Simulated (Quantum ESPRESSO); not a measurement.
# 1T-MnCl2, 1 layer: solver and mixing choices, part 4 of 5

Aim: which eigensolver and mixing brings 1T-MnCl2, 1 layer to self-consistency fastest, and whether the result stays the same.

Quantum ESPRESSO 7.5; plane-wave DFT, PBE, PseudoDojo norm-conserving pseudopotentials.

So far. Step 6 (Ground state: david, local-TF mixing, beta 0.7, history …): Counted from each run's own zero (the Fermi level), the vacuum level differs from the first run's by -1 meV. Step 7 (SCF with pw.x: david, local-TF mixing, beta 0.2 …): Counted from each run's own zero (the Fermi level), the vacuum level differs from the first run's by -0 meV.

**8. Ground state: david, local-TF mixing, beta 0.4, history 4**

Input file c6.in:

```
&control
  prefix = 'c6'
  outdir = './out'
  pseudo_dir = './pseudo'
  calculation = 'scf'
  tprnfor = .true.
/
&system
  ibrav = 0
  nat = 3
  ntyp = 2
  ecutwfc = 84
  ecutrho = 336
  occupations = 'smearing'
  smearing = 'fd'
  degauss = 0.004
  assume_isolated = 'esm'
  esm_bc = 'bc1'
  nspin = 2
  starting_magnetization(2) = 0.67
/
&electrons
  conv_thr = 1e-07
  mixing_beta = 0.4
  electron_maxstep = 80
  mixing_mode = 'local-TF'
  diagonalization = 'david'
  mixing_ndim = 4
/
ATOMIC_SPECIES
  Cl  35.4500  Cl.dojo-sr-pbe-0.4.1-standard.upf
  Mn  54.9380  Mn.dojo-sr-pbe-0.4.1-standard.upf
CELL_PARAMETERS angstrom
  3.72000000000000 0.00000000000000 0.00000000000000
  -1.86000000000000 3.22161450207811 0.00000000000000
  0.00000000000000 0.00000000000000 18.95873454046228
ATOMIC_POSITIONS crystal
  Cl  0.666666666667 0.333333333333 -0.051657839722
  Mn  0.000000000000 0.000000000000 0.000000000000
  Cl  0.333333333333 0.666666666667 0.051657839722
K_POINTS automatic
  6 6 1 0 0 0
```

Run with:

```sh
$ OMP_NUM_THREADS=1 mpirun -n 4 pw.x -nk 2 -in c6.in > c6.out
```

What it wrote:

```text
[banner, memory and clock lines left out]
Program PWSCF v.7.5 starts
[...]
Message from routine setup:
[...]
number of electrons       =        29.00
     number of Kohn-Sham states=           19
     kinetic-energy cutoff     =      84.0000  Ry
     charge density cutoff     =     336.0000  Ry
[...]
number of k points=     7  Fermi-Dirac smearing, width (Ry)=  0.0040
[...]
Dense  grid:   159731 G-vectors     FFT dimensions: (  45,  45, 216)
[...]
negative rho (up, down):  1.663E-05 1.013E-05
     Starting wfcs are   18 randomized atomic wfcs +    1 random wfcs
[...]
negative rho (up, down):  3.783E-05 3.772E-05
[...]
estimated scf accuracy    <       0.84772150 Ry
     total magnetization       =     5.00 Bohr mag/cell
     absolute magnetization    =     5.00 Bohr mag/cell
[...]
estimated scf accuracy    <       0.33064071 Ry
     total magnetization       =     5.00 Bohr mag/cell
     absolute magnetization    =     5.00 Bohr mag/cell
[...]
estimated scf accuracy    <       0.01113295 Ry
     total magnetization       =     5.00 Bohr mag/cell
     absolute magnetization    =     5.00 Bohr mag/cell
[...]
estimated scf accuracy    <       0.02611008 Ry
     total magnetization       =     5.00 Bohr mag/cell
     absolute magnetization    =     5.00 Bohr mag/cell
[...]
negative rho (up, down):  5.265E-07 5.444E-07
[...]
estimated scf accuracy    <       0.02409759 Ry
     total magnetization       =     5.00 Bohr mag/cell
     absolute magnetization    =     5.00 Bohr mag/cell
[...]
negative rho (up, down):  1.976E-07 2.015E-07
[...]
estimated scf accuracy    <       0.20135409 Ry
     total magnetization       =     5.00 Bohr mag/cell
     absolute magnetization    =     5.00 Bohr mag/cell
[...]
negative rho (up, down):  2.901E-08 2.895E-08
[...]
estimated scf accuracy    <       0.09553744 Ry
     total magnetization       =     5.00 Bohr mag/cell
     absolute magnetization    =     5.00 Bohr mag/cell
[...]
estimated scf accuracy    <       0.00090522 Ry
     total magnetization       =     5.00 Bohr mag/cell
     absolute magnetization    =     5.00 Bohr mag/cell
[...]
estimated scf accuracy    <       0.00099442 Ry
     total magnetization       =     5.00 Bohr mag/cell
     absolute magnetization    =     5.00 Bohr mag/cell
[...]
estimated scf accuracy    <       0.00045418 Ry
     total magnetization       =     5.00 Bohr mag/cell
     absolute magnetization    =     5.00 Bohr mag/cell
[...]
estimated scf accuracy    <       0.00089084 Ry
     total magnetization       =     5.00 Bohr mag/cell
     absolute magnetization    =     5.00 Bohr mag/cell
[...]
estimated scf accuracy    <       0.00019733 Ry
     total magnetization       =     5.00 Bohr mag/cell
     absolute magnetization    =     5.00 Bohr mag/cell
[...]
negative rho (up, down):  2.340E-05 5.728E-05
[...]
estimated scf accuracy    <       0.00016750 Ry
     total magnetization       =     5.00 Bohr mag/cell
     absolute magnetization    =     5.00 Bohr mag/cell
[...]
negative rho (up, down):  1.535E-05 4.471E-05
[...]
estimated scf accuracy    <       0.00017405 Ry
     total magnetization       =     5.00 Bohr mag/cell
     absolute magnetization    =     5.00 Bohr mag/cell
[...]
negative rho (up, down):  7.236E-06 2.488E-05
[...]
estimated scf accuracy    <       0.00003847 Ry
     total magnetization       =     5.00 Bohr mag/cell
     absolute magnetization    =     5.00 Bohr mag/cell
[...]
negative rho (up, down):  4.228E-05 6.548E-05
[...]
estimated scf accuracy    <       0.00002970 Ry
     total magnetization       =     5.00 Bohr mag/cell
     absolute magnetization    =     5.00 Bohr mag/cell
[...]
negative rho (up, down):  4.934E-05 6.270E-05
[...]
estimated scf accuracy    <       0.00000590 Ry
     total magnetization       =     5.00 Bohr mag/cell
     absolute magnetization    =     5.00 Bohr mag/cell
[...]
negative rho (up, down):  1.233E-05 1.545E-05
[...]
estimated scf accuracy    <       0.00000105 Ry
     total magnetization       =     5.00 Bohr mag/cell
     absolute magnetization    =     5.00 Bohr mag/cell
[...]
negative rho (up, down):  1.463E-10 1.374E-08
[...]
estimated scf accuracy    <       0.00000078 Ry
     total magnetization       =     5.00 Bohr mag/cell
     absolute magnetization    =     5.00 Bohr mag/cell
[...]
negative rho (up, down):  2.703E-07 8.608E-07
[...]
estimated scf accuracy    <       0.00000010 Ry
     total magnetization       =     5.00 Bohr mag/cell
     absolute magnetization    =     5.00 Bohr mag/cell
[...]
the Fermi energy is    -4.5470 ev
!    total energy              =    -283.59328500 Ry
     estimated scf accuracy    <       0.00000009 Ry
     smearing contrib. (-TS)   =      -0.00000024 Ry
     internal energy E=F+TS    =    -283.59328476 Ry
[...]
one-electron contribution =     313.92842503 Ry
     hartree contribution      =    -159.27958697 Ry
     xc contribution           =     -55.01372933 Ry
     ewald contribution        =    -383.22839350 Ry
     total magnetization       =     5.00 Bohr mag/cell
     absolute magnetization    =     5.00 Bohr mag/cell
     convergence has been achieved in  21 iterations
[...]
Total force =     0.180274     Total SCF correction =     0.000649
[...]
```

The job ended after 1.9 min (4 MPI ranks of Intel Xeon Platinum 8259CL at 2.50GHz (Skylake/Cascade Lake), shared host; peak memory 0.71 GiB).

Read from the output:

| Item | Value |
| --- | --- |
| Fermi energy | -4.547 eV |
| vacuum line at the lower end of the cell, over the Fermi level | 4.547 eV |
| vacuum line at the upper end of the cell, over the Fermi level | 4.547 eV |

The program's own clock; routines nest. Time by routine:

| routine | wall time (s) | calls |
| --- | --- | --- |
| PWSCF | 114 | 1 |
| electrons | 111.7 | 1 |
| c_bands | 80.51 | 21 |
| cegterg | 73.7 | 148 |
| h_psi | 65.12 | 1368 |
| vloc_psi | 59.31 | 1368 |
| fftw | 59.12 | 26179 |
| mix_rho | 16.45 | 21 |
| sum_band | 9.33 | 21 |
| ffts | 7.83 | 2320 |
| v_of_rho | 5.15 | 22 |
| calbec | 3.14 | 1396 |
| h_psi:calbec | 3.05 | 1368 |
| add_vuspsi | 2.47 | 1368 |

Counted from each run's own zero (the Fermi level), the vacuum level differs from the first run's by +3 meV.

**9. Self-consistent run: cg, local-TF mixing, beta 0.4, history 8**

c7.in, as its differences from the input of step 8:

```diff
@@ -1,3 +1,3 @@
 &control
-  prefix = 'c6'
+  prefix = 'c7'
   outdir = './out'
@@ -26,4 +26,4 @@
   mixing_mode = 'local-TF'
-  diagonalization = 'david'
-  mixing_ndim = 4
+  diagonalization = 'cg'
+  mixing_ndim = 8
 /
```

Run with:

```sh
$ OMP_NUM_THREADS=1 mpirun -n 4 pw.x -nk 2 -in c7.in > c7.out
```

What it wrote:

```text
[banner, memory and clock lines left out]
Program PWSCF v.7.5 starts
[...]
Message from routine setup:
[...]
number of electrons       =        29.00
     number of Kohn-Sham states=           19
     kinetic-energy cutoff     =      84.0000  Ry
     charge density cutoff     =     336.0000  Ry
[...]
number of k points=     7  Fermi-Dirac smearing, width (Ry)=  0.0040
[...]
Dense  grid:   159731 G-vectors     FFT dimensions: (  45,  45, 216)
[...]
negative rho (up, down):  1.663E-05 1.013E-05
     Starting wfcs are   18 randomized atomic wfcs +    1 random wfcs
[...]
negative rho (up, down):  5.495E-07 2.437E-07
[...]
estimated scf accuracy    <       0.84248553 Ry
     total magnetization       =     5.00 Bohr mag/cell
     absolute magnetization    =     5.00 Bohr mag/cell
[...]
estimated scf accuracy    <       0.32666732 Ry
     total magnetization       =     5.00 Bohr mag/cell
     absolute magnetization    =     5.00 Bohr mag/cell
[...]
estimated scf accuracy    <       0.00837162 Ry
     total magnetization       =     5.00 Bohr mag/cell
     absolute magnetization    =     5.00 Bohr mag/cell
[...]
estimated scf accuracy    <       0.00686080 Ry
     total magnetization       =     5.00 Bohr mag/cell
     absolute magnetization    =     5.00 Bohr mag/cell
[...]
estimated scf accuracy    <       0.00101324 Ry
     total magnetization       =     5.00 Bohr mag/cell
     absolute magnetization    =     5.00 Bohr mag/cell
[...]
estimated scf accuracy    <       0.00153959 Ry
     total magnetization       =     5.00 Bohr mag/cell
     absolute magnetization    =     5.00 Bohr mag/cell
[...]
estimated scf accuracy    <       0.00045047 Ry
     total magnetization       =     5.00 Bohr mag/cell
     absolute magnetization    =     5.00 Bohr mag/cell
[...]
estimated scf accuracy    <       0.00121588 Ry
     total magnetization       =     5.00 Bohr mag/cell
     absolute magnetization    =     5.00 Bohr mag/cell
[...]
negative rho (up, down):  9.354E-06 3.686E-05
[...]
estimated scf accuracy    <       0.00019913 Ry
     total magnetization       =     5.00 Bohr mag/cell
     absolute magnetization    =     5.00 Bohr mag/cell
[...]
negative rho (up, down):  1.069E-04 1.388E-04
[...]
estimated scf accuracy    <       0.00043460 Ry
     total magnetization       =     5.00 Bohr mag/cell
     absolute magnetization    =     5.00 Bohr mag/cell
[...]
negative rho (up, down):  1.913E-04 2.250E-04
[...]
estimated scf accuracy    <       0.00013065 Ry
     total magnetization       =     5.00 Bohr mag/cell
     absolute magnetization    =     5.00 Bohr mag/cell
[...]
negative rho (up, down):  1.452E-05 1.556E-05
[...]
estimated scf accuracy    <       0.00000909 Ry
     total magnetization       =     5.00 Bohr mag/cell
     absolute magnetization    =     5.00 Bohr mag/cell
[...]
negative rho (up, down):  2.747E-05 3.129E-05
[...]
estimated scf accuracy    <       0.00000181 Ry
     total magnetization       =     5.00 Bohr mag/cell
     absolute magnetization    =     5.00 Bohr mag/cell
[...]
negative rho (up, down):  7.186E-07 2.197E-06
[...]
estimated scf accuracy    <       0.00000145 Ry
     total magnetization       =     5.00 Bohr mag/cell
     absolute magnetization    =     5.00 Bohr mag/cell
[...]
negative rho (up, down):  2.451E-06 2.747E-06
[...]
estimated scf accuracy    <       0.00000070 Ry
     total magnetization       =     5.00 Bohr mag/cell
     absolute magnetization    =     5.00 Bohr mag/cell
[...]
the Fermi energy is    -4.5428 ev
!    total energy              =    -283.59328503 Ry
     estimated scf accuracy    <       0.00000001 Ry
     smearing contrib. (-TS)   =      -0.00000024 Ry
     internal energy E=F+TS    =    -283.59328479 Ry
[...]
one-electron contribution =     313.93116548 Ry
     hartree contribution      =    -159.28226506 Ry
     xc contribution           =     -55.01379171 Ry
     ewald contribution        =    -383.22839350 Ry
     total magnetization       =     5.00 Bohr mag/cell
     absolute magnetization    =     5.00 Bohr mag/cell
     convergence has been achieved in  16 iterations
[...]
Total force =     0.180147     Total SCF correction =     0.000295
[...]
```

Run time: 93 s. Hardware: 4 MPI ranks; peak memory 0.73 GiB; 6.2 min of CPU time.

This step gave:

```
Fermi energy                                                   : -4.543 eV
site moments                                                   : 0.1488, 4.166, 0.1488 μB
vacuum line at the lower end of the cell, over the Fermi level : 4.543 eV
vacuum line at the upper end of the cell, over the Fermi level : 4.543 eV
```

The program's own clock; routines nest. Time by routine:

```csv
routine,wall time (s),calls
PWSCF,92.05,1
electrons,89.69,1
c_bands,66.43,16
h_psi,56.27,6103
ccgdiagg,52.25,112
hs_1psi,45.05,5991
vloc_psi,44.45,6103
fftw,43.15,18366
mix_rho,12.02,16
wfcrot,12,112
calbec,9.06,12122
sum_band,7.16,16
add_vuspsi,6.3,6103
ffts,5.64,1659
```

Counted from each run's own zero (the Fermi level), the vacuum level differs from the first run's by -1 meV.

**10. Self-consistent run: ppcg, local-TF mixing, beta 0.4, history 8**

c8.in, as its differences from the input of step 9:

```diff
@@ -1,3 +1,3 @@
 &control
-  prefix = 'c7'
+  prefix = 'c8'
   outdir = './out'
@@ -26,3 +26,3 @@
   mixing_mode = 'local-TF'
-  diagonalization = 'cg'
+  diagonalization = 'ppcg'
   mixing_ndim = 8
```

Run with:

```sh
$ OMP_NUM_THREADS=1 mpirun -n 4 pw.x -nk 2 -in c8.in > c8.out
```

What it wrote:

```text
[banner, memory and clock lines left out]
Program PWSCF v.7.5 starts

          URL

 %%%%%%%%%%%%%%%%%%%%%%%%%%%%%%%%%%%%%%%%%%%%%%%%%%%%%%%%%%%%%%%%%%%%%%%%%%%%%%
     Error in routine iosys (1):
     PPCG diagonalization not supported anymore (Dec. 2024)
 %%%%%%%%%%%%%%%%%%%%%%%%%%%%%%%%%%%%%%%%%%%%%%%%%%%%%%%%%%%%%%%%%%%%%%%%%%%%%%

     stopping ...
[the rest left out]
```

Wall time 0.79 s (4 MPI ranks); peak memory 0.09 GiB.

The input was rejected at the start.

The fault put into the input: an eigensolver that this release has dropped (electrons.diagonalization = "ppcg").

The message: “iosys (1): PPCG diagonalization not supported anymore (Dec. 2024)”. This release no longer has that solver; david, paro or rmm-davidson serve.

**11. Self-consistent run: paro, local-TF mixing, beta 0.4, history 8**

c9.in, as its differences from the input of step 10:

```diff
@@ -1,3 +1,3 @@
 &control
-  prefix = 'c8'
+  prefix = 'c9'
   outdir = './out'
@@ -26,3 +26,3 @@
   mixing_mode = 'local-TF'
-  diagonalization = 'ppcg'
+  diagonalization = 'paro'
   mixing_ndim = 8
```

Run with:

```sh
$ OMP_NUM_THREADS=1 mpirun -n 4 pw.x -nk 2 -in c9.in > c9.out
```

What it wrote:

```text
[banner, memory and clock lines left out]
Program PWSCF v.7.5 starts
[...]
Message from routine setup:
[...]
number of electrons       =        29.00
     number of Kohn-Sham states=           19
     kinetic-energy cutoff     =      84.0000  Ry
     charge density cutoff     =     336.0000  Ry
[...]
number of k points=     7  Fermi-Dirac smearing, width (Ry)=  0.0040
[...]
Dense  grid:   159731 G-vectors     FFT dimensions: (  45,  45, 216)
[...]
negative rho (up, down):  1.663E-05 1.013E-05
     Starting wfcs are   18 randomized atomic wfcs +    1 random wfcs
[...]
negative rho (up, down):  1.604E-05 1.550E-05
[...]
estimated scf accuracy    <       0.82955119 Ry
     total magnetization       =     5.00 Bohr mag/cell
     absolute magnetization    =     5.00 Bohr mag/cell
[...]
estimated scf accuracy    <       0.32923098 Ry
     total magnetization       =     5.00 Bohr mag/cell
     absolute magnetization    =     5.00 Bohr mag/cell
[...]
estimated scf accuracy    <       0.00967121 Ry
     total magnetization       =     5.00 Bohr mag/cell
     absolute magnetization    =     5.00 Bohr mag/cell
[...]
estimated scf accuracy    <       0.00520239 Ry
     total magnetization       =     5.00 Bohr mag/cell
     absolute magnetization    =     5.00 Bohr mag/cell
[...]
estimated scf accuracy    <       0.00121909 Ry
     total magnetization       =     5.00 Bohr mag/cell
     absolute magnetization    =     5.00 Bohr mag/cell
[...]
estimated scf accuracy    <       0.00097144 Ry
     total magnetization       =     5.00 Bohr mag/cell
     absolute magnetization    =     5.00 Bohr mag/cell
[...]
estimated scf accuracy    <       0.00042179 Ry
     total magnetization       =     5.00 Bohr mag/cell
     absolute magnetization    =     5.00 Bohr mag/cell
[...]
estimated scf accuracy    <       0.00019608 Ry
     total magnetization       =     5.00 Bohr mag/cell
     absolute magnetization    =     5.00 Bohr mag/cell
[...]
negative rho (up, down):  6.008E-05 8.803E-05
[...]
estimated scf accuracy    <       0.00007461 Ry
     total magnetization       =     5.00 Bohr mag/cell
     absolute magnetization    =     5.00 Bohr mag/cell
[...]
negative rho (up, down):  2.275E-04 2.596E-04
[...]
estimated scf accuracy    <       0.00004792 Ry
     total magnetization       =     5.00 Bohr mag/cell
     absolute magnetization    =     5.00 Bohr mag/cell
[...]
negative rho (up, down):  1.332E-04 1.529E-04
[...]
estimated scf accuracy    <       0.00001785 Ry
     total magnetization       =     5.00 Bohr mag/cell
     absolute magnetization    =     5.00 Bohr mag/cell
[...]
negative rho (up, down):  2.035E-05 2.242E-05
[...]
estimated scf accuracy    <       0.00000255 Ry
     total magnetization       =     5.00 Bohr mag/cell
     absolute magnetization    =     5.00 Bohr mag/cell
[...]
negative rho (up, down):  2.708E-06 4.658E-06
[...]
estimated scf accuracy    <       0.00000042 Ry
     total magnetization       =     5.00 Bohr mag/cell
     absolute magnetization    =     5.00 Bohr mag/cell
[...]
the Fermi energy is    -4.5428 ev
!    total energy              =    -283.59328502 Ry
     estimated scf accuracy    <       0.00000008 Ry
     smearing contrib. (-TS)   =      -0.00000024 Ry
     internal energy E=F+TS    =    -283.59328478 Ry
[...]
one-electron contribution =     313.93183949 Ry
     hartree contribution      =    -159.28278975 Ry
     xc contribution           =     -55.01394102 Ry
     ewald contribution        =    -383.22839350 Ry
     total magnetization       =     5.00 Bohr mag/cell
     absolute magnetization    =     5.00 Bohr mag/cell
     convergence has been achieved in  14 iterations
[...]
Total force =     0.180189     Total SCF correction =     0.000426
[...]
```

The job ended after 4.1 min (4 MPI ranks; peak memory 0.71 GiB).

The program's own clock; routines nest. Time by routine:

```csv
routine,wall time (s),calls
PWSCF,247.1,1
electrons,244.6,1
c_bands,224,14
paro_k,171.5,98
h_psi,143.5,4144
vloc_psi,128.4,4144
fftw,117.9,51310
mix_rho,10.65,14
calbec,8.6,4172
h_psi:calbec,8.51,4144
sum_band,6.32,14
add_vuspsi,6.07,4144
ffts,5.08,1449
v_of_rho,3.37,15
```

Counted from each run's own zero (the Fermi level), the vacuum level differs from the first run's by -1 meV.

(Part 4 of 5 ends here.)

[Logs are printed without paths, hosts, clocks, repeated set-up lines and the standing remarks that a program may print on its own settings, such as how far it seeks lower states.]

[Hosts, paths, dates, database ids (printed as entryN), source tags and the programs' standing remarks are cut or masked in the printed files.]

[Maps of the electrostatic potential energy from the unnamed code leave out the sawtooth potential of an applied field or a dipole correction, so their vacuum need not be flat; planar profiles and work functions include it.]
